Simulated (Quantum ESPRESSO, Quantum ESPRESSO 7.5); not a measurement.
# Zr2CO2 MXene, 1 layer against a metal electrode: a series in the charge of the slab

What law, if any, do the results for Zr2CO2 MXene, 1 layer against a metal electrode follow against the charge of the slab?

Main program and level: Quantum ESPRESSO 7.5; plane-wave DFT, PBE, GBRV ultrasoft pseudopotentials (geometry by pw.x at PBE-D3(BJ), GBRV ultrasoft).

### Step 1. The structure

The cell holds 5 atoms: 2 O, 2 Zr and 1 C. Cell: a = 3.289 Å, b = 3.289 Å, c = 20.953 Å, α = 90.0°, β = 90.0°, γ = 120.0°. It derives from Zr2CO2. Vacuum lies along c.

Set-up: The slab is relaxed neutral under PBE-D3(BJ), then held. ESM with bc3: vacuum below and a metal electrode about 6 Å above the top atoms. Fermi-Dirac smearing of 0.004 Ry and a dense mesh. Charges are set per cell from the starting area.

Members 2, 3, 4.5, 6, 7 and 8 took the same steps and show in the table alone.

### Step 2. Variable-cell relaxation of the reference

What the set-up leaves free in this member is relaxed.

Input file ref.relax.in:

```
&control
  prefix = 'ref.relax'
  outdir = './out'
  pseudo_dir = './pseudo'
  nstep = 80
  forc_conv_thr = 0.0004
  calculation = 'vc-relax'
  etot_conv_thr = 1e-06
/
&system
  ibrav = 0
  nat = 5
  ntyp = 3
  ecutwfc = 50
  ecutrho = 250
  vdw_corr = 'grimme-d3'
  dftd3_version = 4
  occupations = 'smearing'
  smearing = 'fd'
  degauss = 0.004
/
&electrons
  conv_thr = 1e-09
  mixing_beta = 0.4
  electron_maxstep = 120
  mixing_mode = 'plain'
/
&ions
/
&cell
  cell_dofree = '2Dxy'
  press_conv_thr = 0.3
/
ATOMIC_SPECIES
  O   15.9990  o_pbe_v1.2.uspp.F.UPF
  Zr  91.2240  zr_pbe_v1.uspp.F.UPF
  C   12.0110  c_pbe_v1.2.uspp.F.UPF
CELL_PARAMETERS angstrom
  3.28900000000000 0.00000000000000 0.00000000000000
  -1.64450000000000 2.84835755304702 0.00000000000000
  0.00000000000000 0.00000000000000 20.95294679561928
ATOMIC_POSITIONS crystal
  O   0.333333333300 0.666666666700 0.381807870656
  Zr  0.666666666700 0.333333333300 0.438063519821
  C   0.000000000000 0.000000000000 0.500000000000
  Zr  0.333333333300 0.666666666700 0.561936480179
  O   0.666666666700 0.333333333300 0.618192129344
K_POINTS automatic
  12 12 1 0 0 0
```

Command:

```console
$ OMP_NUM_THREADS=1 mpirun -n 4 pw.x -nk 4 -in ref.relax.in > ref.relax.out
```

The log of the run:

```text
Program PWSCF v.7.5 starts
[citation notice left out]

     Parallel version (MPI & OpenMP), running on       4 processor cores
     Number of MPI processes:                 4
     Threads/MPI process:                     1

     MPI processes distributed on     1 nodes
[...]
Current dimensions of program PWSCF are:
     Max number of different atomic species (ntypx) = 10
     Max number of k-points (npk) =  40000
     Max angular momentum in pseudopotentials (lmaxx) =  4
     Message from routine setup:
     using ibrav=0 with symmetry is DISCOURAGED, use correct ibrav instead

     K-points division:     npool     =       4
     Subspace diagonalization in iterative solution of the eigenvalue problem:
     a serial algorithm will be used

     G-vector sticks info
     --------------------
     sticks:   dense  smooth     PW     G-vecs:    dense   smooth      PW
     Sum         673     517    163                88531    62975   10447

     Using Slab Decomposition

     bravais-lattice index     =            0
     lattice parameter (alat)  =       6.2153  a.u.
     unit-cell volume          =    1324.6468 (a.u.)^3
     number of atoms/cell      =            5
     number of atomic types    =            3
     number of electrons       =        40.00
     number of Kohn-Sham states=           24
     kinetic-energy cutoff     =      50.0000  Ry
     charge density cutoff     =     250.0000  Ry
     scf convergence threshold =      1.0E-09
     mixing beta               =       0.4000
     number of iterations used =            8  plain     mixing
     energy convergence thresh.=      1.0E-06
     force convergence thresh. =      4.0E-04
     press convergence thresh. =      3.0E-01
     Exchange-correlation= SLA  PW   PBE  PBE
                           (   1   4   3   4   0   0   0)
     nstep                     =           80

     celldm(1)=   6.215309  celldm(2)=   0.000000  celldm(3)=   0.000000
     celldm(4)=   0.000000  celldm(5)=   0.000000  celldm(6)=   0.000000

     crystal axes: (cart. coord. in units of alat)
               a(1) = (   1.000000   0.000000   0.000000 )
               a(2) = (  -0.500000   0.866025   0.000000 )
               a(3) = (   0.000000   0.000000   6.370613 )

     reciprocal axes: (cart. coord. in units 2 pi/alat)
               b(1) = (  1.000000  0.577350 -0.000000 )
               b(2) = (  0.000000  1.154701  0.000000 )
               b(3) = (  0.000000 -0.000000  0.156971 )

     PseudoPot. # 1 for O  read from file:
     ./pseudo/o_pbe_v1.2.uspp.F.UPF
     Pseudo is Ultrasoft + core correction, Zval =  6.0
     Generated by new atomic code, or converted to UPF format
     Using radial grid of  737 points,  5 beta functions with:
                l(1) =   0
                l(2) =   0
                l(3) =   1
                l(4) =   1
                l(5) =   2
     Q(r) pseudized with  8 coefficients,  rinner =    0.900   0.900   0.900
                                                       0.900   0.900

     PseudoPot. # 2 for Zr read from file:
     ./pseudo/zr_pbe_v1.uspp.F.UPF
     Pseudo is Ultrasoft + core correction, Zval = 12.0
     Generated by new atomic code, or converted to UPF format
     Using radial grid of  887 points,  6 beta functions with:
                l(1) =   0
                l(2) =   0
                l(3) =   1
                l(4) =   1
                l(5) =   2
                l(6) =   2
     Q(r) pseudized with  6 coefficients,  rinner =    1.200   1.200   1.200
                                                       1.200   1.200

     PseudoPot. # 3 for C  read from file:
     ./pseudo/c_pbe_v1.2.uspp.F.UPF
     Pseudo is Ultrasoft + core correction, Zval =  4.0
     Generated by new atomic code, or converted to UPF format
     Using radial grid of  721 points,  4 beta functions with:
                l(1) =   0
                l(2) =   0
                l(3) =   1
                l(4) =   1
     Q(r) pseudized with  8 coefficients,  rinner =    1.100   1.100   1.100

     atomic species   valence    mass     pseudopotential
     O                 6.00    15.99900     O ( 1.00)
     Zr               12.00    91.22400     Zr( 1.00)
     C                 4.00    12.01100     C ( 1.00)

     12 Sym. Ops., with inversion, found

   Cartesian axes

     site n.     atom                  positions (alat units)
         1        O      tau(   1) = (  -0.0000000   0.5773503   2.4323503  )
         2        Zr     tau(   2) = (   0.5000000   0.2886751   2.7907332  )
         3        C      tau(   3) = (   0.0000000   0.0000000   3.1853066  )
         4        Zr     tau(   4) = (  -0.0000000   0.5773503   3.5798800  )
         5        O      tau(   5) = (   0.5000000   0.2886751   3.9382629  )

     --------------------------------------------
     DFT-D3 Dispersion Correction (3-body terms):
     --------------------------------------------
       Reference C6 values for interpolation:

         atom   Coordination number   C6
         C          0.000            98.23
         C          0.987            86.49
         C          1.998            58.72
         C          2.999            51.56
         C          3.984            36.41
         O          0.000            31.01
         O          0.993            25.63
         O          1.989            20.74
         Zr         0.000          3645.44
         Zr         1.935          1137.36
         Zr         3.911           917.38

       Values used:

         atom   Coordination number  R0_AB[au]  C6      C8
         O          2.935            2.345     20.74    418.58
         Zr        14.151            3.836    917.38 152111.45
         C          5.966            2.750     36.41   1053.14
         Zr        14.151            3.836    917.38 152111.45
         O          2.935            2.345     20.74    418.58

         Molecular C6 ( Ry / a.u.^6 ) =      5594.04

     number of k points=    19  Fermi-Dirac smearing, width (Ry)=  0.0040
                       cart. coord. in units 2pi/alat
        k(    1) = (   0.0000000   0.0000000   0.0000000), wk =   0.0138889
        k(    2) = (   0.0000000   0.0962250   0.0000000), wk =   0.0833333
        k(    3) = (   0.0000000   0.1924501   0.0000000), wk =   0.0833333
        k(    4) = (   0.0000000   0.2886751   0.0000000), wk =   0.0833333
        k(    5) = (   0.0000000   0.3849002   0.0000000), wk =   0.0833333
        k(    6) = (   0.0000000   0.4811252   0.0000000), wk =   0.0833333
        k(    7) = (   0.0000000  -0.5773503   0.0000000), wk =   0.0416667
[...]
number of bfgs steps    =   1

     enthalpy           old  =    -274.9283990971 Ry
     enthalpy           new  =    -274.9920178973 Ry

     CASE: enthalpy          _new < enthalpy          _old

     new trust radius        =       0.0603670639 bohr
     new conv_thr            =       0.0000000010 Ry

     new unit-cell volume =   1310.52410 a.u.^3 (   194.19964 Ang^3 )
     density =      1.93636 g/cm^3

CELL_PARAMETERS (angstrom)
   3.271420225  -0.000000000   0.000000000
  -1.635710113   2.833133022   0.000000000
   0.000000000   0.000000000  20.952946796

ATOMIC_POSITIONS (crystal)
O                0.3333333333        0.6666666667        0.3862655953
Zr               0.6666666667        0.3333333333        0.4319132791
C               -0.0000000000        0.0000000000        0.5000000000
Zr               0.3333333333        0.6666666667        0.5680867209
O                0.6666666667        0.3333333333        0.6137344047

[...]
NEW-OLD atomic charge density approx. for the potential
     New effective cutoffs (rho, wfc):  252.68   50.54

     Check: negative core charge=   -0.000002

     negative rho (up, down):  1.277E-01 0.000E+00

     total cpu time spent up to now is       47.1 secs

     per-process dynamical memory:   125.8 Mb

     Self-consistent Calculation

     iteration #  1     ecut=    50.00 Ry     beta= 0.40
     Davidson diagonalization with overlap
     ethr =  1.00E-06,  avg # of iterations = 11.9

     negative rho (up, down):  1.276E-01 0.000E+00

     total cpu time spent up to now is       50.9 secs

     total energy              =    -274.99641518 Ry
     estimated scf accuracy    <       0.00301942 Ry

[...]
iteration # 11     ecut=    50.00 Ry     beta= 0.40
[...]
negative rho (up, down):  1.277E-01 0.000E+00

[...]
End of self-consistent calculation

[...]
the Fermi energy is     0.9235 ev

!    total energy              =    -274.99694707 Ry
     estimated scf accuracy    <          5.1E-11 Ry
     smearing contrib. (-TS)   =      -0.00000242 Ry
     internal energy E=F+TS    =    -274.99694465 Ry

     The total energy is F=E-TS. E is the sum of the following terms:
     one-electron contribution =   -2049.76507594 Ry
     hartree contribution      =    1028.85815753 Ry
     xc contribution           =     -53.89749022 Ry
     ewald contribution        =     799.88352386 Ry
     DFT-D3 Dispersion         =      -0.07605988 Ry

     convergence has been achieved in  11 iterations

     negative rho (up, down):  1.277E-01 0.000E+00

     Forces acting on atoms (cartesian axes, Ry/au):

     atom    1 type  1   force =     0.00000000    0.00000000    0.01271157
     atom    2 type  2   force =     0.00000000    0.00000000    0.01212994
     atom    3 type  3   force =    -0.00000000   -0.00000000    0.00000000
     atom    4 type  2   force =     0.00000000    0.00000000   -0.01212994
     atom    5 type  1   force =    -0.00000000   -0.00000000   -0.01271157

     Total force =     0.024848     Total SCF correction =     0.000010

     Computing stress (Cartesian axis) and pressure

     negative rho (up, down):  1.277E-01 0.000E+00
          total   stress  (Ry/bohr**3)                   (kbar)     P=       -4.77
   0.00002181   0.00000000   0.00000000            3.21        0.00        0.00
  -0.00000000   0.00002181   0.00000000           -0.00        3.21        0.00
  -0.00000000  -0.00000000  -0.00014095           -0.00       -0.00      -20.73

     Energy error            =      4.9E-03 Ry
     Gradient error          =      1.3E-02 Ry/Bohr
     Cell gradient error     =      3.2E+00 kbar

     number of scf cycles    =   3
     number of bfgs steps    =   2

     enthalpy           old  =    -274.9920178973 Ry
     enthalpy           new  =    -274.9969470723 Ry

     CASE: enthalpy          _new < enthalpy          _old

     new trust radius        =       0.0167206932 bohr
     new conv_thr            =       0.0000000003 Ry

     new unit-cell volume =   1311.65554 a.u.^3 (   194.36730 Ang^3 )
     density =      1.93469 g/cm^3

CELL_PARAMETERS (angstrom)
   3.272832105  -0.000000000   0.000000000
  -1.636416053   2.834355746   0.000000000
   0.000000000   0.000000000  20.952946796

ATOMIC_POSITIONS (crystal)
O                0.3333333333        0.6666666667        0.3866878849
Zr               0.6666666667        0.3333333333        0.4321214629
C               -0.0000000000        0.0000000000        0.5000000000
Zr               0.3333333333        0.6666666667        0.5678785371
O                0.6666666667        0.3333333333        0.6133121151

[...]
NEW-OLD atomic charge density approx. for the potential
     New effective cutoffs (rho, wfc):  252.46   50.49

     Check: negative core charge=   -0.000002

     negative rho (up, down):  1.271E-01 0.000E+00

     total cpu time spent up to now is       68.7 secs

     per-process dynamical memory:   125.8 Mb

[...]
!    total energy              =    -274.99755192 Ry
[...]
Total force =     0.021476     Total SCF correction =     0.000021
[...]
number of bfgs steps    =   3
[...]
WARNING: bfgs curvature condition failed, Theta= 0.928
     new trust radius        =       0.0183927625 bohr
[...]
!    total energy              =    -274.99814461 Ry
[...]
Total force =     0.017384     Total SCF correction =     0.000012
[...]
number of bfgs steps    =   4
[...]
new trust radius        =       0.0275891437 bohr
[...]
!    total energy              =    -274.99882370 Ry
[...]
Total force =     0.011321     Total SCF correction =     0.000065
[...]
number of bfgs steps    =   5
[...]
new trust radius        =       0.0413837156 bohr
[...]
!    total energy              =    -274.99935890 Ry
[...]
Total force =     0.002532     Total SCF correction =     0.000024
[...]
number of bfgs steps    =   6
[...]
new trust radius        =       0.0170768550 bohr
[...]
!    total energy              =    -274.99941615 Ry
[...]
Total force =     0.000924     Total SCF correction =     0.000003
[...]
number of bfgs steps    =   7
[...]
new trust radius        =       0.0018259674 bohr
[...]
!    total energy              =    -274.99942008 Ry
[...]
Total force =     0.000682     Total SCF correction =     0.000005
[...]
number of bfgs steps    =   8
[...]
new trust radius        =       0.0020085641 bohr
[...]
Self-consistent Calculation

     iteration #  1     ecut=    50.00 Ry     beta= 0.40
     Davidson diagonalization with overlap
     ethr =  1.00E-06,  avg # of iterations =  2.0

     Threshold (ethr) on eigenvalues was too large:
     Diagonalizing with lowered threshold

     Davidson diagonalization with overlap
     ethr =  1.15E-09,  avg # of iterations =  4.5

     negative rho (up, down):  1.286E-01 0.000E+00

     total cpu time spent up to now is      167.9 secs

     total energy              =    -274.99942272 Ry
     estimated scf accuracy    <       0.00000038 Ry

     iteration #  2     ecut=    50.00 Ry     beta= 0.40
[...]
negative rho (up, down):  1.286E-01 0.000E+00

[...]
total energy              =    -274.99942278 Ry
     estimated scf accuracy    <       0.00000018 Ry

     iteration #  3     ecut=    50.00 Ry     beta= 0.40
[...]
[key lines of the parts left out:]
the Fermi energy is     0.9370 ev
convergence has been achieved in   7 iterations
```

Elapsed: 3.8 min, on 4 MPI ranks of Arm Neoverse V2, shared host; peak memory 0.88 GiB.

Relaxation path:

```
step  energy less that of the first step (eV)  largest force (eV/Å)  volume (Å³)
   1                                   0.0000                4.8972       196.29
   2                                  -0.8656                1.1361       194.96
   3                                  -0.9326                0.3268       194.20
   4                                  -0.9409                0.2809       194.37
   5                                  -0.9489                0.2260       194.62
   6                                  -0.9582                0.1482       195.08
   7                                  -0.9655                0.0387       195.86
   8                                  -0.9662                0.0162       196.30
   9                                  -0.9663                0.0114       196.40
  10                                  -0.9663                0.0027       196.50
  11                                  -0.9663                0.0001       196.53
  12                                  -0.9664                0.0001       196.53
```

```
cell as run  before  after  change
      a (Å)   3.289  3.291  +0.1 %
      b (Å)   3.289  3.291  +0.1 %
```

The atoms that moved most (Å, along periodic axes as changes of fractional coordinates times the final cell, across vacuum about the mean position):

```
atom     dx     dy      dz  length
  O1  0.000  0.000   0.158   0.158
  O5  0.000  0.000  -0.158   0.158
 Zr2  0.000  0.000  -0.096   0.096
 Zr4  0.000  0.000   0.096   0.096
```

The relaxed structure:

```xyz
5
Lattice="3.2910 0.0000 0.0000 -1.6455 2.8501 0.0000 0.0000 0.0000 20.9529" Properties=species:S:1:pos:R:3
O     0.0000    1.9001    8.1576
Zr    1.6455    0.9500    9.0825
C     0.0000    0.0000   10.4765
Zr    0.0000    1.9001   11.8704
O     1.6455    0.9500   12.7954
```

 The last row is no step: it is a fresh SCF in the final cell with a new plane-wave basis, -0 meV from the row before.

Read from the output:

* free energy: -3741.5578 eV
* Fermi energy: 0.9373 eV

(Part 1 of 3 ends here.)

[Logs are printed without paths, hosts, clocks, repeated set-up lines and the standing remarks that a program may print on its own settings, such as how far it seeks lower states.]

[Hosts, paths, dates, database ids (printed as entryN), source tags and the programs' standing remarks are cut or masked in the printed files.]

[Maps of the electrostatic potential energy from the unnamed code leave out the sawtooth potential of an applied field or a dipole correction, so their vacuum need not be flat; planar profiles and work functions include it.]
